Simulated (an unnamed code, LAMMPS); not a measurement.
# Amorphous Si0.3C0.7 (96 atoms): a short ab initio trajectory, part 3 of 3

How do the atoms of amorphous Si0.3C0.7 (96 atoms) move, and what local order do they keep?

unnamed code; Kohn-Sham DFT, RPBE, PAW (set soft_2), plane waves.

The cell: 29 Si and 67 C. The quench rate of 50 K/ps is many orders above laboratory rates. The starting topology of bonds comes from the classical model.

So far. Step 4 (Dynamics started at 300 K): Over the second half of 82 fs the temperature averages 588 K with swings of 40 K r.m.s. The conserved energy stays within 0.12 meV/atom, peak to peak. From first frame to last Si has the largest mean square displacement, 0.17 Å² at the end; the farthest move is 0.95 Å. The mean temperature of 588 K lies well off the 300 K of the input, so the thermostat hasn't yet brought the run to equilibrium. The run spans 0.08 ps, too short for its means to be equilibrium values.

### 6. Single point at the last frame

The last frame is solved again with fuller output, to read the electronic structure of a thermally displaced geometry.

input.yaml

```yaml
crystal:
  lattice:
    - [9.8331, 0.0, 0.0]
    - [0.0, 9.8331, 0.0]
    - [0.0, 0.0, 9.8331]
  atoms:
    - { symbol: Si, position: [0.96027, 0.77331, 0.77111] }
    - { symbol: Si, position: [0.50332, 0.21965, 0.53805] }
    - { symbol: Si, position: [0.29675, 0.50031, 0.16639] }
    - { symbol: Si, position: [0.21994, 0.05029, 0.59636] }
    - { symbol: Si, position: [0.1722, 0.87252, 0.74545] }
    - { symbol: Si, position: [0.06806, 0.29401, 0.99256] }
    - { symbol: Si, position: [0.81369, 0.92685, 0.8714] }
    - { symbol: Si, position: [0.14868, 0.69033, 0.98294] }
    - { symbol: Si, position: [0.67565, 0.84985, 0.57475] }
    - { symbol: Si, position: [0.64237, 0.26971, 0.72646] }
    - { symbol: Si, position: [0.53296, 0.35545, 0.3303] }
    - { symbol: Si, position: [0.65873, 0.08581, 0.24882] }
    - { symbol: Si, position: [0.76051, 0.29654, 0.95507] }
    - { symbol: Si, position: [0.36513, 0.1157, 0.16464] }
    - { symbol: Si, position: [0.88158, 0.5048, 0.87086] }
    - { symbol: Si, position: [0.48898, 0.38677, 0.90681] }
    - { symbol: Si, position: [0.0309, 0.4231, 0.29035] }
    - { symbol: Si, position: [0.2814, 0.43191, 0.47933] }
    - { symbol: Si, position: [0.07887, 0.98656, 0.98208] }
    - { symbol: Si, position: [0.35036, 0.78702, 0.22475] }
    - { symbol: Si, position: [0.0382, 0.63182, 0.45308] }
    - { symbol: Si, position: [0.87918, 0.0401, 0.60411] }
    - { symbol: Si, position: [0.00021, 0.22013, 0.71572] }
    - { symbol: Si, position: [0.85009, 0.60083, 0.60486] }
    - { symbol: Si, position: [0.29696, 0.30349, 0.78175] }
    - { symbol: Si, position: [0.91924, 0.2162, 0.23941] }
    - { symbol: Si, position: [0.27203, 0.66, 0.71343] }
    - { symbol: Si, position: [0.61977, 0.67684, 0.85848] }
    - { symbol: Si, position: [0.56945, 0.04127, 0.79332] }
    - { symbol: C, position: [0.06128, 0.84165, 0.45877] }
    - { symbol: C, position: [0.20446, 0.20385, 0.1794] }
    - { symbol: C, position: [0.7707, 0.802, 0.31861] }
    - { symbol: C, position: [0.62298, 0.80871, 0.28728] }
    - { symbol: C, position: [0.18643, 0.15922, 0.75043] }
    - { symbol: C, position: [0.8367, 0.69615, 0.02636] }
    - { symbol: C, position: [0.39556, 0.36729, 0.61502] }
    - { symbol: C, position: [0.59929, 0.46437, 0.73885] }
    - { symbol: C, position: [0.69142, 0.46037, 0.30431] }
    - { symbol: C, position: [0.39313, 0.48335, 0.33374] }
    - { symbol: C, position: [0.04944, 0.34874, 0.57595] }
    - { symbol: C, position: [0.51718, 0.58873, 0.00971] }
    - { symbol: C, position: [0.95956, 0.5745, 0.19783] }
    - { symbol: C, position: [0.1705, 0.43099, 0.87344] }
    - { symbol: C, position: [0.78423, 0.17397, 0.51021] }
    - { symbol: C, position: [0.80518, 0.4249, 0.38348] }
    - { symbol: C, position: [0.57716, 0.1051, 0.97617] }
    - { symbol: C, position: [0.57666, 0.60597, 0.14878] }
    - { symbol: C, position: [0.72742, 0.97247, 0.71135] }
    - { symbol: C, position: [0.46501, 0.86551, 0.84607] }
    - { symbol: C, position: [0.93608, 0.88485, 0.50506] }
    - { symbol: C, position: [0.82965, 0.60004, 0.1358] }
    - { symbol: C, position: [0.85794, 0.86304, 0.22181] }
    - { symbol: C, position: [0.49939, 0.61078, 0.5302] }
    - { symbol: C, position: [0.78614, 0.29035, 0.59861] }
    - { symbol: C, position: [0.17478, 0.55738, 0.5775] }
    - { symbol: C, position: [0.43808, 0.96756, 0.42215] }
    - { symbol: C, position: [0.04757, 0.70177, 0.20252] }
    - { symbol: C, position: [0.70754, 0.53775, 0.18224] }
    - { symbol: C, position: [0.12758, 0.06656, 0.37093] }
    - { symbol: C, position: [0.44695, 0.75011, 0.7331] }
    - { symbol: C, position: [0.58046, 0.25232, 0.02401] }
    - { symbol: C, position: [0.72833, 0.5601, 0.75527] }
    - { symbol: C, position: [0.20087, 0.66131, 0.1751] }
    - { symbol: C, position: [0.12703, 0.31251, 0.46421] }
    - { symbol: C, position: [0.57577, 0.9356, 0.36175] }
    - { symbol: C, position: [0.22742, 0.8544, 0.93105] }
    - { symbol: C, position: [0.11835, 0.14204, 0.87619] }
    - { symbol: C, position: [0.37701, 0.53725, 0.98963] }
    - { symbol: C, position: [0.09629, 0.10114, 0.22911] }
    - { symbol: C, position: [0.24984, 0.56271, 0.89662] }
    - { symbol: C, position: [0.52799, 0.23888, 0.17621] }
    - { symbol: C, position: [0.52838, 0.73345, 0.60963] }
    - { symbol: C, position: [0.177, 0.93208, 0.4359] }
    - { symbol: C, position: [0.89611, 0.19088, 0.04659] }
    - { symbol: C, position: [0.79192, 0.17844, 0.36457] }
    - { symbol: C, position: [0.07492, 0.97088, 0.16256] }
    - { symbol: C, position: [0.96195, 0.68652, 0.94194] }
    - { symbol: C, position: [0.4826, 0.59525, 0.38126] }
    [... 12 atom lines left out ...]
    - { symbol: C, position: [0.36939, 0.88414, 0.94714] }
    - { symbol: C, position: [0.55976, 0.99305, 0.07594] }
    - { symbol: C, position: [0.67128, 0.89184, 0.07079] }
    - { symbol: C, position: [0.80713, 0.41924, 0.52236] }
    - { symbol: C, position: [0.52002, 0.6873, 0.2646] }
    - { symbol: C, position: [0.49897, 0.48461, 0.62363] }
kpoints:
  mp_grid: { grid: [2, 2, 2] }
hamiltonian:
  xc: rpbe
scf:
  occupations: { method: gaussian, width: 0.025 }
output:
  forces: true
  stress: true
  populations: intrinsic
  dos:
    method: { smearing: { sigma: 0.15 } }
    de: 0.1
    projected: { site_lists: { C: [C], Si: [Si] } }
  eigenvalues: true
  write_density: true
  write_potential: true
  volumetric_format: npy
  elf: true
```

On the command line:

```
dft run input.yaml --threads 4 --pin off --max-ram 15872MiB --backend cpu --events-out ev --progress --plain --runs-dir out
```

Numbers of over 12 decimals in the logs are rounded to 6 here.

The log of the run:

```text
[...]
Crystal: 96 atoms, lattice volume = 950.761 Å³
Basis set: ecut = 420 eV, 18613 PW (Γ), exchange–correlation on 144×144×144 points (8 copies of the dense FFT grid, shifted against one another)
Bands: 288, of which v1, the nominal top of the filled ones, is band 192 counted from 1 (191 counted from 0)
Symmetry: 1 space group operations
[...]
k-points: 8
[...]
SCF iter   1: F=—  HF=-35355.224562 eV  |F-HF|=—  |Δ(HF+E_count)|=         —  Δρ=1.08e-2  dr2=2.09e0  ethr=1.77e-3  ⟨swp⟩=5.5  Hψ=9548  notcnv=0  defer=614
[...]
SCF iter   8: F=-35354.951548 eV  HF=-35354.951548 eV  |F-HF|=6.11e-8  |Δ(HF+E_count)|=   1.03e-6  Δρ=1.92e-6  dr2=6.45e-8  ethr=2.60e-11  ⟨swp⟩=21.0  Hψ=23027  notcnv=0
SCF 1 converged in 8 iterations: F = -35354.951548 eV  dr2 = 6.45e-8
[...]
SCF converged after 8 iterations
Free energy (F): -35354.951548 eV
[...]
Internal energy: -35354.950928 eV  (E = F + TS)
E sigma→0 (E₀):  -35354.951238 eV
Entropy (-TS):   -0.000620 eV (-0.006 meV/atom)
Fermi energy:    9.480137 eV
[...]
--- Forces (eV/Å), atoms counted from 1 ---
  atom   1  Si     0.19716024     0.19927530    -0.65255869
  atom   2  Si    -0.95612333    -0.13642146    -0.39653410
  atom   3  Si    -0.87520191    -1.54876011    -0.16498563
  atom   4  Si     1.30357655     0.33935762    -0.05209428
  atom   5  Si    -0.05121736    -1.83160348    -0.00104585
  atom   6  Si     1.07582518    -0.16064720    -0.15068287
  atom   7  Si     0.41804313    -0.22134660    -0.19053459
  atom   8  Si    -0.27529018     0.68397184     1.19453764
  atom   9  Si    -1.76252714     0.34660069    -1.02864354
  atom  10  Si     2.55174325     0.53331861     0.25632561
  atom  11  Si     0.80009486    -1.48562522    -1.04906489
  atom  12  Si    -0.74193187    -1.05086549     0.33211217
  atom  13  Si     0.60139742    -0.13381994     0.01240743
  atom  14  Si     1.02255337     0.84179393    -0.10326580
[...]
atom  95  C      0.24580223     1.27082294     0.23578975
  atom  96  C     -0.50759285     0.16513736     0.44244713
  max |Σ_I F_I| component: 7.56e-5 eV/Å
--- Stress (GPa, compression-positive) ---
        1.983013      -3.726827       0.626872
       -3.726827       0.672269       1.526728
        0.626872       1.526727       4.281076
  P = ⅓ Tr σ = 2.3121 GPa (23.121 kbar)
--- Band table (eV; the first three rows and the last of 8) ---
[...]
--- intrinsic populations: 96 sites ---
  site symbol       q [e]
     0     Si      3.8930
     1     Si      3.4744
     2     Si      2.9783
[...]
95      C      4.0097
  spilling = 0.000000 (of n_electrons = 384.000000)
```

Wall time 81 s (4 threads of Intel Xeon 6975P-C (Granite Rapids), shared host); peak memory 6.2 GiB; 5.2 min of CPU time.

Read from the output:

- free energy: -35354.9515 eV
- free energy per atom: -368.2807 eV/atom
- SCF cycles: 8
- pressure: 2.312 GPa
- r.m.s. force component: 0.9215 eV/Å
- longest force: 3.814 eV/Å
- Fermi energy: 9.48 eV
- levels partly filled by over 2 per cent: 2

Length of the force by element:

```tsv
element	coordination	atoms	mean length of the force (eV/Å)	spread	least	most
C	all	67	1.50	0.738	0.575	3.81
Si	all	29	1.28	0.566	0.51	2.62
```

Intrinsic-atomic-orbital charges by element:

```tsv
element	coordination	atoms	mean charge (e)	spread	least	most
C	all	67	-0.317	0.251	-1.01	0.0479
Si	all	29	0.733	0.244	0.107	1.11
```

States in the cell by windows of 1 eV, zero at the Fermi level; the larger projections on atomic orbitals stand beside the total:

```tsv
from (eV)	to (eV)	total	C p	Si p	Si s	C s
-18	-17	10.7	2.1	1.0	0.5	7.1
-17	-16	13.9	3.1	1.5	0.8	8.4
-16	-15	13.0	3.5	1.2	0.8	7.4
-15	-14	12.7	3.8	1.4	1.1	6.4
-14	-13	12.5	4.4	1.2	1.2	5.7
-13	-12	14.2	5.7	1.4	1.6	5.3
-12	-11	14.5	6.8	1.3	1.9	4.4
-11	-10	17.3	9.2	1.7	2.8	3.5
-10	-9	22.3	13.1	2.4	3.7	3.1
-9	-8	23.9	15.4	2.8	3.3	2.3
-8	-7	27.2	18.6	3.7	2.7	2.1
-7	-6	31.0	21.7	5.0	2.1	2.0
-6	-5	31.8	22.0	6.0	1.8	1.7
-5	-4	31.0	21.0	6.7	1.6	1.5
-4	-3	31.0	20.2	7.7	1.4	1.3
-3	-2	27.3	17.5	7.1	1.2	1.1
-2	-1	23.0	14.7	5.7	1.0	1.1
-1	0	19.8	12.5	4.7	1.0	1.0
0	1	17.6	10.7	4.1	1.1	0.9
1	2	17.8	9.0	4.9	1.4	1.3
2	3	24.3	9.8	7.5	2.3	2.2
3	4	27.3	9.0	8.9	2.9	2.8
4	5	31.6	9.3	10.1	3.5	3.4
```

Between -20 and -18 eV lie 8 more states.

The levels nearest the highest filled one (over half full), pooled over k-points and spins:

```tsv
level less the highest filled one (eV)	occupation
-0.0791	2
-0.0699	2
-0.0624	2
-0.036	2
-0.0063	1.98
0	1.96
0.0707	0.051
0.0891	0.003
0.0897	0.002
0.0969	0.001
0.120	0
0.122	0
```

Electrostatic potential energy in the ab plane at fractional z = 0.163, with atoms of Si and C within 0.2 Å of it. With pseudopotentials it is smooth inside the atoms' cores, unlike the true potential.

Ten even steps from '_' (-53 eV) to '@' (12 eV), each cell a mean:
```
**____::%%@@@@@@@@@@@@%%%%@@@@@@@@@@@@@@##--__--%%@@@@@@
##==::++%%@@@@@@@@@@@@%%%%@@@@@@@@@@@@@@%%++--++##@@@@@@
**##%%@@@@@@@@@@@@@@%%@@@@@@@@@@@@@@@@@@@@%%##****%%%%##
--**%%@@@@@@@@@@%%####%%@@@@@@@@@@@@@@@@@@@@%%##**##%%++
**##@@@@@@@@@@%%##====**%%@@@@@@@@@@@@@@@@@@@@%%%%@@@@##
######@@@@@@@@%%##====**%%@@@@@@@@@@@@@@@@@@@@@@@@@@@@@@
++::==####++**%%%%####%%@@@@@@@@@@@@@@@@@@@@@@@@@@@@@@%%
++--++##==__..++%%@@@@@@@@@@@@####%%@@@@@@@@%%%%%%@@@@%%
####%%%%++....**%%@@@@@@@@@@##--..--%%@@@@%%++::++######
**@@@@@@%%##########%%@@@@@@##..__::##**++**--__--**--::
**@@@@@@@@@@##==::--**%%@@@@%%**==**++____==**==**##--::
@@@@@@@@@@%%++..____==%%@@@@@@@@@@@@**....++%%@@@@@@%%##
@@@@@@@@@@%%**::__..++%%@@@@@@@@@@@@@@####%%@@@@@@@@@@@@
@@@@@@@@%%%%%%**++**%%@@@@@@@@@@@@@@@@@@@@@@@@@@@@@@@@@@
@@@@@@**::::**%%%%%%@@@@@@@@@@@@@@@@@@@@@@@@@@@@@@@@@@@@
@@@@%%++____==%%@@@@@@@@@@@@@@@@@@@@@@@@@@@@@@@@@@@@@@@@
@@@@@@##----**@@@@@@@@@@@@%%****%%@@@@@@@@@@@@@@@@%%%%@@
@@@@@@@@##++++%%@@@@@@@@@@**....++@@@@@@@@@@@@@@%%####%%
%%@@@@%%++____++%%%%%%%%%%**____++%%@@@@@@@@@@@@##****##
@@@@@@%%**....++##++--++##%%****%%@@@@@@@@@@@@@@%%####%%
@@%%%%%%%%######++..__..++%%@@@@@@%%%%%%%%@@@@@@@@%%%%@@
@@%%####%%@@@@%%++..__..++%%@@@@@@%%####%%@@@@@@@@@@@@@@
@@%%##%%@@@@@@@@##++--++##@@@@@@@@%%##%%%%@@@@@@@@@@@@@@
%%--::++%%@@@@@@@@%%%%%%%%@@@@@@@@%%%%%%%%**++**%%@@@@@@
```
Columns run along a (9.8 Å; values clipped at the 3rd and 97th percentile), rows up along b (9.8 Å). Atoms in or near the plane, at fractional coordinates: Si at (0.30, 0.50), Si at (0.37, 0.12), C at (0.20, 0.20), C at (0.58, 0.61), C at (0.71, 0.54), C at (0.20, 0.66), C at (0.53, 0.24), C at (0.07, 0.97), C at (0.17, 0.35).

ELF in the ab plane at fractional z = 0.163, with atoms of Si and C within 0.2 Å of it. It is the smooth field of the valence electrons, not physical close to the nuclei.

Ten even steps from '0' (0.02) to '9' (0.92), each cell a mean:
```
6204851026876445641366366203
8756751025887422222465698314
7875410137998400145544798656
5652001247997300256411477776
8851014654665200244200255566
8863357985355311111000112125
7567767997455433320000121015
8668723775223357764113564226
9755635763101376467547646757
7622689973210364279779737964
8610389732321267699449958965
9620134232331135577447744678
6311356422331001125776410246
2246789963320000002564100012
2478569984100121000110000011
2477226741002565310000001232
2246677520025777631000024443
2014787641147733652000257754
2114633785379833774100379974
3347745996379977775210258974
4567877984347754554331124543
4666533542323322455565211111
5887510135764236886689742001
6657730048985358974489764102
```
Columns run along a (9.8 Å), rows up along b (9.8 Å). Atoms in or near the plane, at fractional coordinates: Si at (0.30, 0.50), Si at (0.37, 0.12), C at (0.20, 0.20), C at (0.58, 0.61), C at (0.71, 0.54), C at (0.20, 0.66), C at (0.53, 0.24), C at (0.07, 0.97), C at (0.17, 0.35).

Mean intrinsic-atomic-orbital charges: C -0.32, Si +0.73 e. Within 0.4 eV of the Fermi level the largest share is C p (65 % of the projected weight).

A closer look about C48, whose charge lies farthest from its element's mean: 8 atoms, nearest first, numbered in the order of the input, with positions taken from that point.

```tsv
atom	x	y	z	distance (Å)	intrinsic-atomic-orbital charge (e)	Fx	Fy	Fz (eV/Å)
C48	0.00	0.00	0.00	0.00	-1.01	-0.38	0.06	-0.79
Si7	0.85	-0.45	1.57	1.84	0.82	0.42	-0.22	-0.19
Si9	-0.51	-1.21	-1.34	1.88	0.94	-1.76	0.35	-1.03
Si29	-1.55	0.68	0.81	1.88	0.67	-1.21	-0.57	0.94
Si22	1.49	0.67	-1.05	1.94	0.74	-0.01	0.04	0.67
C44	0.56	1.98	-1.98	2.85	-0.24	0.72	0.13	-1.95
C50	2.05	-0.86	-2.03	3.01	-0.31	-0.54	-0.23	-0.50
Si10	-0.84	2.92	0.15	3.04	0.40	2.55	0.53	0.26
```

### 7. Results

```
mean temperature, second half                                : 587.8 K
temperature swing, second half                               : 40.18 K
mean pressure, second half                                   : 3.707 GPa
slope of the conserved energy against time, by least squares : -0.6588 meV/atom/ps
free energy per atom                                         : -368.2807 eV/atom
pressure                                                     : 2.312 GPa
r.m.s. force component                                       : 0.9215 eV/Å
wall time of the 3 DFT runs                                  : 6.5 min
```

Over the second half of 82 fs the temperature averages 588 K with swings of 40 K r.m.s. The conserved energy stays within 0.12 meV/atom, peak to peak. The mean temperature of 588 K lies well off the 300 K of the input, so the thermostat hasn't yet brought the run to equilibrium. The run spans 0.08 ps, too short for its means to be equilibrium values. 2 levels are partly filled, by over 2 % (on the run's k-points): at this level the cell shows no clear gap. Levels of broken or missing bonds inside a gap of the host would look the same.

**Limits.** The stress is far from hydrostatic: its diagonal is 2.0, 0.7, 4.3 GPa, compression counted positive. The dynamics ran on a 1×1×1 mesh and the single point on 2×2×2, so their forces and energies differ by that too. The pressure of 2.3 GPa is that of one thermal frame at a volume set beforehand, without the kinetic term.

[Logs are printed without paths, hosts, clocks, repeated set-up lines and the standing remarks that a program may print on its own settings, such as how far it seeks lower states.]

[Hosts, paths, dates, database ids (printed as entryN), source tags and the programs' standing remarks are cut or masked in the printed files.]
